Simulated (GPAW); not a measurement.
# 1 ML Fe on W(110), 2 substrate layers: exchange couplings by hand from total energies

Can a spin model with one coupling foretell the energy of a further order of 1 ML Fe on W(110), 2 substrate layers?

Calculated with GPAW 26.7.0; PBE; plane waves with GPAW's PAW setups, scalar-relativistic.

### 1. Set-up

The cell holds 3 atoms: 2 W and 1 Fe. Its edges and angles: a = 2.741 Å, b = 2.741 Å, c = 18.339 Å, α = 90.0°, β = 90.0°, γ = 109.5°. pseudomorphic film on the substrate's lattice, hard-sphere layer spacings, unrelaxed, 14 A of vacuum. Vacuum lies along c.

Coordinates:

```cif
data_structure
_symmetry_space_group_name_H-M 'P 1'
_symmetry_Int_Tables_number 1
_cell_length_a 2.7407
_cell_length_b 2.7407
_cell_length_c 18.3389
_cell_angle_alpha 90.000
_cell_angle_beta 90.000
_cell_angle_gamma 109.471
_cell_volume 129.87
loop_
_atom_site_label
_atom_site_type_symbol
_atom_site_fract_x
_atom_site_fract_y
_atom_site_fract_z
_atom_site_occupancy
W1 W 0.00000 0.00000 0.38170 1
W2 W 0.50000 0.50000 0.50372 1
Fe3 Fe 0.00000 0.00000 0.61830 1
```

### 2. The parallel order

All energies count from this run.

order1.py

```python
import json
import numpy as np
from ase import Atoms
from ase.parallel import paropen, parprint
from gpaw import GPAW

atoms = Atoms(['W', 'W', 'Fe'],
    cell=[[1.582345, -2.237774, 0.0],
         [1.582345, 2.237774, 0.0],
         [0.0, 0.0, 18.338947]],
    scaled_positions=[[0.0, 0.0, 0.381701],
         [0.5, 0.5, 0.503724],
         [0.0, 0.0, 0.618299]],
    pbc=True,
    magmoms=[0.0, 0.0, 2.8])
atoms.calc = GPAW(mode={'name': 'pw', 'ecut': 550},
    xc='PBE',
    kpts={'size': (10, 10, 1), 'gamma': True},
    occupations={'name': 'fermi-dirac', 'width': 0.1},
    convergence={'density': 1e-05, 'energy': 1e-05},
    maxiter=200,
    symmetry={'tolerance': 1e-4},
    txt='order1.txt')
e = atoms.get_potential_energy(force_consistent=True)
res = {'free_energy': e, 'energy_sigma0': atoms.get_potential_energy(), 'fermi_energy': atoms.calc.get_fermi_level()}
res['moments'] = atoms.get_magnetic_moments().tolist()
res['total'] = atoms.get_magnetic_moment()
parprint('site moments (muB):', np.round(res['moments'], 3))
parprint(f"total moment: {res['total']:.3f} muB")
parprint(f'free energy: {e:.6f} eV')
atoms.calc.write('order1.gpw')
with paropen('results.json', 'w') as f:
    json.dump(res, f)
```

Launch:

```bash
> OMP_NUM_THREADS=1 mpirun -n 2 gpaw python order1.py > order1.log
```

Log:

```text
site moments (muB): [ 0.017 -0.078  2.653]
total moment: 2.639 muB
free energy: -29.413188 eV

--- order1.txt ---
Input parameters:
  mode=PW(ecut=550),
  convergence={'density': 1e-05, 'energy': 1e-05},
  kpts=MonkhorstPack(size=(10, 10, 1), gamma=True),
  maxiter=200,
  occupations=Occupations(name='fermi-dirac', width=0.1),
  symmetry=Symmetry(tolerance=0.0001),
  xc=XC(name='PBE')

Diagonalizing LCAO Hamiltonian
[...]
|         13 |        -0.906 |     1.000 |         0.236 |     1.000 |
|         14 |        -0.384 |     1.000 |         0.982 |     0.996 |
[...]
|         24 |         4.172 |     0.000 |         4.120 |     0.000 |
|         25 |         4.641 |     0.000 |         4.634 |     0.000 |
|         26 |         5.693 |     0.000 |         5.759 |     0.000 |
|         27 |         5.738 |     0.000 |         5.774 |     0.000 |

No gap
No difference between direct/indirect transitions

[key lines of the parts left out:]
Free energy:     -29.413188
Converged in 21 steps
dipole moment: (-19.491704, -0.000000, 0.031476)  # |e|*Ang
Fermi level: 1.529
```

It took 55 s on 2 MPI ranks of Intel Xeon 6975P-C (Granite Rapids), shared host; peak memory 0.57 GiB.

Spin moment in the augmentation sphere by atom:

```csv
atom,spin moment in the augmentation sphere (μB)
W1,0.02
W2,-0.08
Fe3,2.65
```

Numbers from this step:

| Property | Result |
| --- | --- |
| magnetization | 2.639 μB |
| final state | ferromagnetic |

After 21 cycles the largest moment stands at 2.65 μB.

### 3. The orders used for the fit

The other orders were run with the same settings, on meshes that hold the same points. Free energies (smearing 0.1 eV, its entropy term included) are divided by the number of Fe atoms; q is in fractions of the reciprocal vectors of the first run's cell.

```csv
order,atoms,mesh,free energy (eV),eV per Fe,largest moment (μB)
F +,3,10×10×1,-29.4132,-29.4132,2.65
"AF q=(1/2,1/2,0) +-",6,5×10×1,-58.5952,-29.2976,2.54
```

### 4. Counting neighbours

With E = −Σ J e_i·e_j over ordered pairs of unit vectors, turning a neighbour from parallel to opposed costs 2J a Fe atom. So an order lies 2 Σ n J over the parallel one, n being the opposed neighbours in each shell.

```csv
shell,distance (Å),neighbours,"opposed in AF q=(1/2,1/2,0) +-","opposed in AF q=(0,1/2,0) +-"
J1,2.74,4,4,2
J2,3.16,2,0,2
```

Only J1 is kept.

### 5. Solving

```
2 × 4 × J1 = +115.59 meV    (AF q=(1/2,1/2,0) +-)
J1 = +14.45 meV
```

### 6. The test

The couplings now give the orders that were left out:

```
2 × 2 × (+14.45) = +57.80 meV    (AF q=(0,1/2,0) +-)
```

The runs themselves:

| order | atoms | mesh | free energy (eV) | eV per Fe | largest moment (μB) | over the parallel order (meV) | foretold (meV) |
| --- | --- | --- | --- | --- | --- | --- | --- |
| AF q=(0,1/2,0) +- | 6 | 10×5×1 | -58.7852 | -29.3926 | 2.62 | +20.61 | +57.80 |

### 7. One more shell

The miss asks for the next shell, which takes one more order into the fit and leaves none for a test.

```
2 × 4 × J1 = +115.59 meV    (AF q=(1/2,1/2,0) +-)
2 × 2 × J1 + 2 × 2 × J2 = +20.61 meV    (AF q=(0,1/2,0) +-)
J1 = +14.45 meV
J2 = -9.30 meV
```

### 8. Results

| Quantity | Value |
| --- | --- |
| J1 (Fe–Fe at 2.74 Å) | 14.4 meV |
| largest miss on the orders left out | 37 meV |
| J1 with 2 shells | 14.4 meV |
| J2 with 2 shells | -9.3 meV |

**Reading.** The model misses the order left out by 37 meV, 32 % of the span of the orders, so it fails: these couplings alone don't describe the crystal. With the next shell added the couplings are J1 = +14.45 and J2 = -9.30 meV, untested. The first dropped shell that the test feels is J2 at 3.16 Å. The site moments spread by 4.4 % over the orders. In a metal couplings reach far, and the mesh was not tested. The couplings are effective ones: further shells with opposed neighbours are folded into them or show in the miss. No mean-field temperature is given: it needs a model that holds, an unfrustrated order and couplings in all three dimensions.

[Logs and program files are shortened in this print: banners, set-up blocks, solver, clock and traceback lines can be left out without a mark of their own.]

[Logs are printed without paths, hosts, clocks, repeated set-up lines and the standing remarks that a program may print on its own settings, such as how far it seeks lower states.]

[Hosts, paths, dates, database ids (printed as entryN), source tags and the programs' standing remarks are cut or masked in the printed files.]

[Where a cell is said to come from a database of computed structures, the database is the Materials Project.]
